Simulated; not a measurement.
# Gap series from Au(110) / 4.75 Å vacuum / Au(110)

Wanted: the decay constant and apparent barrier from a series of gaps about Au(110) / 4.75 Å vacuum / Au(110).

Method: plane-wave DFT, PBE, PAW files; density and current solved under bias between two reservoirs (Landauer), atoms on ideal sites.

This is a report of a sequence of runs, with most program output left out.

### Step 1. Starting point

The cell holds 34 atoms: 34 Au. Its edges and angles: a = 2.884 Å, b = 4.078 Å, c = 64.890 Å, α = 90.0°, β = 90.0°, γ = 90.0°. It derives from Au. Regions: left lead, 17 atoms (17 Au); right lead, 17 atoms (17 Au). Vacuum lies along c.

### Step 2. Gap of 4.75 Å

The density is solved on a 7×5 mesh with one point along the slab's normal, since vacuum closes the cell; the transmission takes a finer 14×10 mesh, because tunnelling weighs small parts of the zone. The current is taken at 300 K, and the energy step of 0.036 eV resolves that Fermi function; the density is filled with the wider smearing of 0.1 eV, which the coarser mesh needs. The outer part of each lead acts as a reservoir.

Contents of input.yaml:

```yaml
crystal:
  lattice:
    - [2.8837582304, 0.0, 0.0]
    - [0.0, 4.07825, 0.0]
    - [0.0, 0.0, 64.890131686]
  atoms:
    - { symbol: Au, position: [0.0, 0.0, 0.1078746462] }
    - { symbol: Au, position: [0.5, 0.5, 0.1300949604] }
    - { symbol: Au, position: [0.0, 0.0, 0.1523152747] }
    - { symbol: Au, position: [0.5, 0.5, 0.1745355889] }
    - { symbol: Au, position: [0.0, 0.0, 0.1967559031] }
    - { symbol: Au, position: [0.5, 0.5, 0.2189762173] }
    - { symbol: Au, position: [0.0, 0.0, 0.2411965315] }
    - { symbol: Au, position: [0.5, 0.5, 0.2634168457] }
[... 22 atom lines left out ...]
    - { symbol: Au, position: [0.5, 0.5, 0.8254644111] }
    - { symbol: Au, position: [0.0, 0.0, 0.8476847253] }
    - { symbol: Au, position: [0.5, 0.5, 0.8699050396] }
    - { symbol: Au, position: [0.0, 0.0, 0.8921253538] }
kpoints:
  mp_grid: { grid: [7, 5, 1] }
hamiltonian:
  xc: pbe
scf:
  occupations: { method: fermi_dirac, width: 0.1 }
  max_iter: 80
output:
  current_voltage:
    leads: [[7, 9], [24, 26]]
    bias: [0.6]
    kmesh: [14, 10]
    de: 0.036
    electrode_ends: [16, 17]
  write_potential: true
  write_density: true
  volumetric_format: npy
  elf: true
```

Started as:

```bash
> dft run input.yaml --threads 4 --pin off --max-ram 15360MiB --backend cpu --events-out ev --progress --plain --runs-dir out
```

Wall time 17 min (4 threads of Arm Neoverse V1, shared host); peak memory 9.2 GiB.

This step gave:

```yaml
free_energy: -447073.9764 eV
energy_at_zero_smearing: -447073.8379 eV
fermi_energy: 14.44 eV
conductance_at_0_v: 4.86e13 S/m²
conductance_at_0_v_per_cell: 0.07372 G₀
current_at_0p6_v: 3.38e-6 A
voltage_drop_at_0p6_v: 0.5713 V
cell_area: 11.76 Å²
i_v_at_the_lowest_positive_bias_per_cell: 0.07274 G₀
```

Cell area 11.761 Å². Table of current through one cell, I by bias:

| bias (V) | current through one cell, I (μA) |
| --- | --- |
| 0.000 | 0 |
| 0.600 | 3.38 |

Curves for up to five of the biases; the window between the two Fermi levels is ±V/2. The transmission per spin, zone mean by energy, zero at the mean Fermi level; read off at these points:

| energy (eV) | 0 V | 0.6 V |
| --- | --- | --- |
| -0.576 | - | 0.0423 |
| -0.504 | - | 0.0599 |
| -0.468 | - | 0.0587 |
| -0.396 | - | 0.0625 |
| -0.360 | - | 0.0642 |
| -0.288 | 0.0492 | 0.0613 |
| -0.252 | 0.0639 | 0.0668 |
| -0.216 | 0.0681 | 0.0677 |
| -0.180 | 0.0673 | 0.0670 |
| -0.144 | 0.0640 | 0.0704 |
| -0.072 | 0.0725 | 0.0733 |
| -0.036 | 0.0765 | 0.0705 |
| 0.000 | 0.0694 | 0.0577 |
| 0.036 | 0.0742 | 0.0723 |
| 0.072 | 0.0775 | 0.0748 |
| 0.144 | 0.0778 | 0.0649 |
| 0.180 | 0.0799 | 0.0764 |
| 0.252 | 0.0782 | 0.0818 |
| 0.288 | 0.0821 | 0.0771 |
| 0.360 | - | 0.0844 |
| 0.396 | - | 0.0833 |
| 0.468 | - | 0.0877 |
| 0.504 | - | 0.0880 |
| 0.576 | - | 0.0910 |

The open channels of the leads at 0 V, zone mean by energy, zero at the Fermi level:

| energy (eV) | channels left | channels right |
| --- | --- | --- |
| -0.288 | 1.29 | 1.29 |
| -0.252 | 1.36 | 1.36 |
| -0.216 | 1.36 | 1.36 |
| -0.180 | 1.38 | 1.38 |
| -0.144 | 1.39 | 1.39 |
| -0.108 | 1.42 | 1.42 |
| -0.072 | 1.42 | 1.42 |
| -0.036 | 1.42 | 1.42 |
| 0.000 | 1.45 | 1.45 |
| 0.036 | 1.42 | 1.42 |
| 0.072 | 1.42 | 1.42 |
| 0.108 | 1.42 | 1.42 |
| 0.144 | 1.42 | 1.42 |
| 0.180 | 1.44 | 1.44 |
| 0.216 | 1.42 | 1.42 |
| 0.252 | 1.44 | 1.44 |
| 0.288 | 1.44 | 1.44 |

The Hartree potential energy less that at 0 V, planar mean, 0.6 V by z:

| z (Å) | Hartree potential energy less that at 0 V, planar mean, 0.6 V (eV) |
| --- | --- |
| 2.5 | 0.127 |
| 5.0 | 0.257 |
| 7.5 | 0.297 |
| 10.0 | 0.297 |
| 12.5 | 0.295 |
| 15.0 | 0.291 |
| 17.5 | 0.289 |
| 20.0 | 0.288 |
| 22.5 | 0.287 |
| 25.0 | 0.287 |
| 27.5 | 0.287 |
| 30.0 | 0.283 |
| 32.5 | -0.00826 |
| 35.0 | -0.275 |
| 37.5 | -0.283 |
| 40.0 | -0.285 |
| 42.5 | -0.284 |
| 45.0 | -0.285 |
| 47.5 | -0.288 |
| 50.0 | -0.292 |
| 52.5 | -0.296 |
| 55.0 | -0.296 |
| 57.5 | -0.295 |
| 60.0 | -0.260 |
| 62.5 | -0.133 |

Valence density in the ca plane at fractional y = 0.000, with atoms of Au within 0.2 Å of it. It is the smooth field of the valence electrons, not physical close to the nuclei.

Values in e/Å³, 5 rows by 16 columns, each cell a mean:
```
 3  1  8  2  1  8  1  2  8  1  3  7  0  0  0  0
 0  0  1  0  0  1  0  0  1  0  0  1  0  0  0  0
 0  0  0  0  0  0  0  0  0  0  0  0  0  0  0  0
 1  0  3  1  0  3  0  1  3  0  1  2  0  0  0  0
 4  1 10  3  2 10  2  2 10  1  3 10  1  0  0  0
```
Columns run along c (16.0 Å, from fractional 0.72 to 0.97 of the cell), rows up along a (2.9 Å). Atoms in or near the plane, at fractional coordinates: Au at (0.76, 0.00), Au at (0.80, 0.00), Au at (0.85, 0.00), Au at (0.89, 0.00).

Electrostatic potential energy in the ca plane at fractional y = 0.000, with atoms of Au within 0.2 Å of it. With pseudopotentials it is smooth inside the atoms' cores, unlike the true potential.

Ten even steps from '0' (-36 eV) to '9' (19 eV), each cell a mean:
```
04887100048861000588610005886100069999999999
37998511379984113799841147998411489999999999
78999876789998767999986679999876899999999999
99999988999999889999998899999999999999999999
89999888899998888999988889999888899999999999
58998643589986435899864468998644689999999999
15897300158972001689720016897200279999999999
03886100048861000488600004885000058999999999
```
Columns run along c (16.0 Å, from fractional 0.72 to 0.97 of the cell; values clipped at the 3rd and 97th percentile), rows up along a (2.9 Å). Atoms in or near the plane, at fractional coordinates: Au at (0.76, 0.00), Au at (0.80, 0.00), Au at (0.85, 0.00), Au at (0.89, 0.00).

ELF in the ca plane at fractional y = 0.000, with atoms of Au within 0.2 Å of it. It is the smooth field of the valence electrons, not physical close to the nuclei.

Ten even steps from '0' (0.00) to '9' (0.73), each cell a mean:
```
85324789753247897533478975235789753210000000
64223577642235776422357764224577643210000000
43212344422123443221234432112344432100000000
22111222221122232211222222112233322100000000
32112233321122333211233332112333332100000000
53223456532234565322346653223456543210000000
75324688753246887532468874224688753210000000
86334799863357998533579985335799763210000000
```
Columns run along c (16.0 Å, from fractional 0.72 to 0.97 of the cell), rows up along a (2.9 Å). Atoms in or near the plane, at fractional coordinates: Au at (0.76, 0.00), Au at (0.80, 0.00), Au at (0.85, 0.00), Au at (0.89, 0.00).

I/V at 0.6 V is 0.07274 G0 per cell.

By hand: at 0.6 V the transmission averages 0.0712 per spin between −V/2 and V/2, so I ≈ G0 T V = 7.748×10⁻⁵ S × 0.0712 × 0.6 V = 3.3e-6 A, against 3.4e-6 A from the program's sum.

### Step 3. Gap of 6.5 Å, plane to plane

The gap changes to 6.5 Å.

The cell differs from the one that the last finished run ended in (c 64.890 → 66.640 Å).

Contents of input.yaml:

```yaml
crystal:
  lattice:
    - [2.8837582304, 0.0, 0.0]
    - [0.0, 4.07825, 0.0]
    - [0.0, 0.0, 66.640131686]
  atoms:
    - { symbol: Au, position: [0.0, 0.0, 0.1050418092] }
    - { symbol: Au, position: [0.5, 0.5, 0.1266786079] }
    - { symbol: Au, position: [0.0, 0.0, 0.1483154067] }
    - { symbol: Au, position: [0.5, 0.5, 0.1699522054] }
    - { symbol: Au, position: [0.0, 0.0, 0.1915890041] }
    - { symbol: Au, position: [0.5, 0.5, 0.2132258028] }
    - { symbol: Au, position: [0.0, 0.0, 0.2348626015] }
    - { symbol: Au, position: [0.5, 0.5, 0.2564994002] }
[... 22 atom lines left out ...]
    - { symbol: Au, position: [0.5, 0.5, 0.8300477946] }
    - { symbol: Au, position: [0.0, 0.0, 0.8516845933] }
    - { symbol: Au, position: [0.5, 0.5, 0.8733213921] }
    - { symbol: Au, position: [0.0, 0.0, 0.8949581908] }
kpoints:
  mp_grid: { grid: [7, 5, 1] }
hamiltonian:
  xc: pbe
scf:
  occupations: { method: fermi_dirac, width: 0.1 }
  max_iter: 80
output:
  current_voltage:
    leads: [[7, 9], [24, 26]]
    bias: [0.6]
    kmesh: [14, 10]
    de: 0.036
    electrode_ends: [16, 17]
  write_potential: true
  write_density: true
  volumetric_format: npy
```

The job ended after 18 min (4 threads; peak memory 8.3 GiB; 65 min of CPU time).

Numbers from this step:

- free energy: -447073.9500 eV
- energy at zero smearing: -447073.8115 eV
- Fermi energy: 13.93 eV
- conductance at 0 V: 1.35e12 S/m²
- conductance at 0 V per cell: 0.002054 G₀
- current at 0.6 V: 9.65e-8 A
- voltage drop at 0.6 V: 0.5960 V
- I/V at the lowest positive bias, per cell: 0.002077 G₀

Cell area 11.761 Å². Current through one cell, I against bias:

| bias (V) | current through one cell, I (nA) |
| --- | --- |
| 0.000 | 0 |
| 0.600 | 96.5 |

I/V at 0.6 V is 0.002077 G0 per cell, against 0.07274 at 4.75 Å.

### Step 4. The sweep at 3.25 Å, gap 3.25 A, plane to plane

The gap changes to 3.25 Å.

The cell differs from the one that the last finished run ended in (c 66.640 → 63.390 Å).

Contents of input.yaml:

```yaml
crystal:
  lattice:
    - [2.8837582304, 0.0, 0.0]
    - [0.0, 4.07825, 0.0]
    - [0.0, 0.0, 63.390131686]
  atoms:
    - { symbol: Au, position: [0.0, 0.0, 0.1104272828] }
    - { symbol: Au, position: [0.5, 0.5, 0.1331733961] }
    - { symbol: Au, position: [0.0, 0.0, 0.1559195094] }
    - { symbol: Au, position: [0.5, 0.5, 0.1786656226] }
    - { symbol: Au, position: [0.0, 0.0, 0.2014117359] }
    - { symbol: Au, position: [0.5, 0.5, 0.2241578491] }
    - { symbol: Au, position: [0.0, 0.0, 0.2469039624] }
    - { symbol: Au, position: [0.5, 0.5, 0.2696500757] }
[... 22 atom lines left out ...]
    - { symbol: Au, position: [0.5, 0.5, 0.8213343774] }
    - { symbol: Au, position: [0.0, 0.0, 0.8440804906] }
    - { symbol: Au, position: [0.5, 0.5, 0.8668266039] }
    - { symbol: Au, position: [0.0, 0.0, 0.8895727172] }
kpoints:
  mp_grid: { grid: [7, 5, 1] }
hamiltonian:
  xc: pbe
scf:
  occupations: { method: fermi_dirac, width: 0.1 }
  max_iter: 80
output:
  current_voltage:
    leads: [[7, 9], [24, 26]]
    bias: [0.6]
    kmesh: [14, 10]
    de: 0.036
    electrode_ends: [16, 17]
  write_potential: true
  write_density: true
  volumetric_format: npy
```

Run time: 16 min. Hardware: 4 threads; peak memory 8 GiB; 62 min of CPU time.

Numbers from this step:

| Quantity | Value |
| --- | --- |
| free energy | -447074.3874 eV |
| energy at zero smearing | -447074.2470 eV |
| Fermi energy | 14.89 eV |
| conductance at 0 V | 4.17e14 S/m² |
| conductance at 0 V per cell | 0.6334 G₀ |
| current at 0.6 V | 2.88e-5 A |
| voltage drop at 0.6 V | 0.3610 V |
| I/V at the lowest positive bias, per cell | 0.6202 G₀ |

Cell area 11.761 Å². Table of current through one cell, I by bias:

| bias (V) | current through one cell, I (μA) |
| --- | --- |
| 0.000 | 0 |
| 0.600 | 28.8 |

I/V at 0.6 V is 0.6202 G0 per cell, against 0.002077 at 6.5 Å.

By hand for the two widest gaps: β = ln(0.0727/0.00208) / (6.5 − 4.75) Å = 2.03 Å⁻¹, and ħ²β²/8m = 0.9525 eV Å² × β² = 3.93 eV.

### Step 5. Cost and result by level

Times are for 4 threads of Arm Neoverse V1, shared host. The runs compared:

| no. | gap (A, plane to plane) | I/V at the lowest positive bias, per cell (G₀) | current at 0.6 V (A) | time | memory (GiB) |
| --- | --- | --- | --- | --- | --- |
| 1 | 3.25 | 0.6202 | 2.88e-5 | 16 min | 8.0 |
| 2 | 4.75 | 0.07274 | 3.38e-6 | 17 min | 9.2 |
| 3 | 6.5 | 0.002077 | 9.65e-8 | 18 min | 8.3 |

The runs together. The transmission per spin at 0 V, zone mean by energy, zero at the Fermi level:

| energy (eV) | 3.25 | 4.75 | 6.5 |
| --- | --- | --- | --- |
| -0.288 | 0.527 | 0.0492 | 0.00112 |
| -0.252 | 0.608 | 0.0639 | 0.00159 |
| -0.216 | 0.617 | 0.0681 | 0.00175 |
| -0.180 | 0.609 | 0.0673 | 0.00174 |
| -0.144 | 0.600 | 0.0640 | 0.00165 |
| -0.108 | 0.632 | 0.0700 | 0.00186 |
| -0.072 | 0.639 | 0.0725 | 0.00196 |
| -0.036 | 0.643 | 0.0765 | 0.00211 |
| 0.000 | 0.611 | 0.0694 | 0.00193 |
| 0.036 | 0.643 | 0.0742 | 0.00210 |
| 0.072 | 0.650 | 0.0775 | 0.00222 |
| 0.108 | 0.633 | 0.0745 | 0.00217 |
| 0.144 | 0.657 | 0.0778 | 0.00230 |
| 0.180 | 0.665 | 0.0799 | 0.00239 |
| 0.216 | 0.657 | 0.0806 | 0.00246 |
| 0.252 | 0.644 | 0.0782 | 0.00244 |
| 0.288 | 0.672 | 0.0821 | 0.00258 |

### Step 6. Results

```yaml
i_v_at_0p6_v_gap_3p25_a: 0.6202 G0 per cell
i_v_at_0p6_v_gap_4p75_a: 0.07274 G0 per cell
i_v_at_0p6_v_gap_6p5_a: 0.002077 G0 per cell
decay_constant_beta_over_all_gaps: 1.76 Å⁻¹
decay_constant_beta_between_the_two_widest_gaps: 2.03 Å⁻¹
apparent_barrier_2beta_2_8m_from_the_widest_gaps: 3.93 eV
```

Between the two widest gaps the current (at 0.6 V) falls by a factor of 7.6 per ångström (β = 2.0 Å⁻¹), an apparent barrier of 3.9 eV. The gaps are counted from plane to plane of nuclei. Over all gaps β is 1.8 Å⁻¹, lower, since the current saturates towards contact (0.62 G0 per cell at 3.25 Å). An apparent barrier under the work function is expected while the two surface potentials overlap. At 0.6 V the share of the bias that falls between the cuts in the two leads rises from 60 % at 3.25 Å to 99.3 % at 6.5 Å. On every other k-point the current at 4.75 Å differs by up to 1.6 % (at 0.6 V), a sign, though no proof, that the mesh serves. Spin-orbit coupling is left out, which matters for Au.

[Logs are printed without paths, hosts, clocks, repeated set-up lines and the standing remarks that a program may print on its own settings, such as how far it seeks lower states.]

[Hosts, paths, dates, database ids (printed as entryN), source tags and the programs' standing remarks are cut or masked in the printed files.]
